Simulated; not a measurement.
## CaO (Fm-3m):V_Ca-I_O, thermodynamic levels from a 54-atom cell

Charge states of V_Ca-I_O in CaO (Fm-3m), set against the band edges. Model: a cell of 54 host atoms with 1 site emptied and I put on another atom's site.

Method: place-levels on r2SCAN runs: charge-transition levels and formation energies with image-charge correction and potential alignment at the atomic sites; PAW set soft_1.

### Step 1. Set-up

The cell holds 53 atoms: 26 Ca, 26 O and 1 I. Cell: a = 10.173 Å, b = 10.173 Å, c = 10.173 Å, α = 60.0°, β = 60.0°, γ = 60.0°. It derives from CaO (space group Fm-3m). Nearest the centre at fractional (0.583, 0.583, 0.417): I28 at 1.20 Å, O32 at 2.68 Å, O44 at 2.68 Å, O34 at 2.68 Å, Ca35 at 2.68 Å, O46 at 2.68 Å, Ca47 at 2.68 Å, Ca45 at 2.68 Å.

Coordinates:

```xyz
53
Lattice="0.0000 7.1931 7.1931 7.1931 0.0000 7.1931 7.1931 7.1931 0.0000" Properties=species:S:1:pos:R:3 pbc="T T T"
Ca    0.0000    0.0000    0.0000
O     2.3977    2.3977    2.3977
Ca    2.3977    2.3977    0.0000
O     4.7954    4.7954    2.3977
Ca    4.7954    4.7954    0.0000
O     7.1931    7.1931    2.3977
Ca    2.3977    0.0000    2.3977
O     4.7954    2.3977    4.7954
Ca    4.7954    2.3977    2.3977
O     7.1931    4.7954    4.7954
Ca    7.1931    4.7954    2.3977
O     9.5908    7.1931    4.7954
Ca    4.7954    0.0000    4.7954
O     7.1931    2.3977    7.1931
Ca    7.1931    2.3977    4.7954
O     9.5908    4.7954    7.1931
Ca    9.5908    4.7954    4.7954
O    11.9885    7.1931    7.1931
Ca    0.0000    2.3977    2.3977
O     2.3977    4.7954    4.7954
Ca    2.3977    4.7954    2.3977
O     4.7954    7.1931    4.7954
Ca    4.7954    7.1931    2.3977
O     7.1931    9.5908    4.7954
Ca    2.3977    2.3977    4.7954
O     4.7954    4.7954    7.1931
Ca    4.7954    4.7954    4.7954
I     7.1931    7.1931    7.1931
Ca    7.1931    7.1931    4.7954
O     9.5908    9.5908    7.1931
Ca    4.7954    2.3977    7.1931
O     7.1931    4.7954    9.5908
Ca    7.1931    4.7954    7.1931
O     9.5908    7.1931    9.5908
Ca    9.5908    7.1931    7.1931
O    11.9885    9.5908    9.5908
Ca    0.0000    4.7954    4.7954
O     2.3977    7.1931    7.1931
Ca    2.3977    7.1931    4.7954
O     4.7954    9.5908    7.1931
Ca    4.7954    9.5908    4.7954
O     7.1931   11.9885    7.1931
Ca    2.3977    4.7954    7.1931
O     4.7954    7.1931    9.5908
Ca    4.7954    7.1931    7.1931
O     7.1931    9.5908    9.5908
Ca    7.1931    9.5908    7.1931
O     9.5908   11.9885    9.5908
Ca    4.7954    4.7954    9.5908
O     7.1931    7.1931   11.9885
O     9.5908    9.5908   11.9885
Ca    9.5908    9.5908    9.5908
O    11.9885   11.9885   11.9885
```

The host's dielectric constants go in as inputs: 3.85 for the electrons alone, 16.67 with the ions, computed on the host (DFPT, PBEsol, on the r2SCAN cell), and a cell off the functional's own equilibrium shifts the ionic part.

The cell's shortest repeat is 10.2 Å.

### Step 2. The runs of each charge state

Levels follow from differences of total energies between charge states, each relaxed by itself.

Each atom starts 0.05 Å or so off its site in a random direction: a symmetric start keeps its symmetry, and would miss off-centre moves and Jahn–Teller distortions. Forces are taken at one point at (¼, ¼, ¼). The cell holds 2 electrons more than the neutral one, with a uniform background that keeps it neutral on the whole. The electron count is odd, so at least one spin is unpaired; this run locks the moment at 1 μB.

The sampling was tested on the host first: at the k-points planned (1x1x1 shifted 0.25 0.25 0.25) its energy lies 0.005 eV an atom from the dense-mesh value, under the bound of 0.02 eV set for this test; that bounds the host's error, not the defect's.

One of the inputs; charge, spin and start change from state to state.

Contents of qm2_M1.relax/input.yaml:

```yaml
crystal:
  lattice:
    - [0.0, 2.39769239, 2.39769239]
    - [2.39769239, 0.0, 2.39769239]
    - [2.39769239, 2.39769239, 0.0]
  atoms:
    - { symbol: Ca, position: [0.0, 0.0, 0.0] }
    - { symbol: O, position: [0.5, 0.5, 0.5] }
  supercell: [3, 3, 3]
  defects: [{ vacancy: 50 }, { substitution: { at: 27, symbol: I } }]
total_charge: -2
basis:
  ecutwfc: 500
  xc_grid: 2
hamiltonian:
  xc: r2scan
  pseudopotentials: { kind: paw, paw: { folder: soft_1 } }
kpoints:
  mp_grid: { grid: [1, 1, 1], shift: [0.25, 0.25, 0.25] }
magnetization:
  spin_polarized: true
  initial_magnetization: 1
  spin_locking: { lock_magnetization: hard }
scf:
  occupations: { method: fixed }
  max_iter: 80
output:
  forces: true
  charged_corrections:
    epsilon: 3.85
    static_epsilon: 16.67
    defect_position: [0.583333, 0.583333, 0.416667]
relax:
  f_tol: 0.02
  max_steps: 80
  random_displacement: { amplitude: 0.05, seed: 6995 }
checkpoint:
  write: "../qm2_M1.relax.run"
  compress: false
  write_wavefunctions: true
  write_every: 100000
```

Launch:

```console
$ dft run input.yaml --threads 4 --pin off --max-ram 15073MiB --backend cpu --events-out ev --progress --plain --runs-dir out
```

The relaxed structure is kept and the sampling changed to a 2×2×2 shifted mesh.

The run of this state that the levels use, under r2SCAN:

Contents of qm2_M1.point/input.yaml:

```yaml
crystal:
  checkpoint: "../qm2_M1.relax.run"
  host: checkpoint
total_charge: -2
basis:
  ecutwfc: 500
  xc_grid: 2
hamiltonian:
  xc: r2scan
  pseudopotentials: { kind: paw, paw: { folder: soft_1 } }
kpoints:
  mp_grid: { grid: [2, 2, 2], shift: [0.5, 0.5, 0.5] }
magnetization:
  spin_polarized: true
  initial_magnetization: 1
  spin_locking: { lock_magnetization: hard }
scf:
  occupations: { method: fermi_dirac, width: 0.01 }
  max_iter: 80
output:
  forces: true
  eigenvalues: true
  charged_corrections:
    epsilon: 3.85
    static_epsilon: 16.67
    defect_position: [0.583333, 0.583333, 0.416667]
  eigenstates: { localisation: true }
  populations: true
  efg: {}
checkpoint:
  read: "../qm2_M1.relax.run"
  write: "../qm2_M1.point.run"
  compress: false
  write_wavefunctions: false
  write_every: 100000
```

Relaxations under r2SCAN at one point at (¼, ¼, ¼); times on 4 threads of Arm Neoverse V1, shared host:

```
charge  moment (μB)  occupations        outcome  steps  largest displacement against the far atoms (Å)     time
    −2            1        fixed      converged     10                                            1.03  6.2 min
    −1            0        fixed      converged     10                                            1.05  2.9 min
    −1            2        fixed      converged     24                                            1.82   18 min
     0            1        fixed      converged     16                                            1.47   14 min
    +1            0        fixed  not converged      -                                               -  1.7 min
    +1            0  fermi-dirac      converged     18                                            1.89  7.1 min
    +1            2        fixed      converged     13                                            1.81   10 min
```

Single points under r2SCAN at a 2×2×2 shifted mesh; times on 4 threads of Arm Neoverse V1, shared host:

```
charge  moment (μB)  occupations    outcome     time
    −2            1  fermi-dirac  converged  4.4 min
    −1            0  fermi-dirac  converged  1.9 min
    −1            2  fermi-dirac  converged  4.4 min
     0            1  fermi-dirac  converged  4.4 min
    +1            0  fermi-dirac  converged     95 s
    +1            2  fermi-dirac  converged  4.1 min
```

Distances (Å) from the ideal centre to the nearest atoms after relaxation with r2SCAN:

```
charge  moment (μB)      1.       2.       3.       4.       5.       6.
    −2            1  I 0.18  Ca 2.91  Ca 2.91  Ca 2.92  Ca 2.92   O 2.94
    −1            0  I 0.17  Ca 2.91  Ca 2.92  Ca 2.92  Ca 2.93   O 2.94
    −1            2  I 0.59  Ca 2.77  Ca 2.78  Ca 2.78  Ca 2.79   O 2.85
     0            1  I 0.24   O 2.82   O 2.83  Ca 2.87  Ca 2.88  Ca 2.89
    +1            0  I 0.65   O 2.47   O 2.48  Ca 2.84  Ca 2.85  Ca 2.88
    +1            2  I 0.58   O 2.84   O 2.84   O 2.84   O 2.84  Ca 2.87
```

(Continued in part 2 of 2.)

[Logs are printed without paths, hosts, clocks, repeated set-up lines and the standing remarks that a program may print on its own settings, such as how far it seeks lower states.]

[Hosts, paths, dates, database ids (printed as entryN), source tags and the programs' standing remarks are cut or masked in the printed files.]

[Where a table of states has a column of steps, it counts the stored structures, which are thinned; the runs took as many ionic steps or more.]

[A defect's name tells the site on which it was built; relaxed atoms can leave that site.]

[For some hosts the program warned that the k-mesh of the response run may be too coarse for force constants and the static dielectric constant; such warnings are not shown here.]
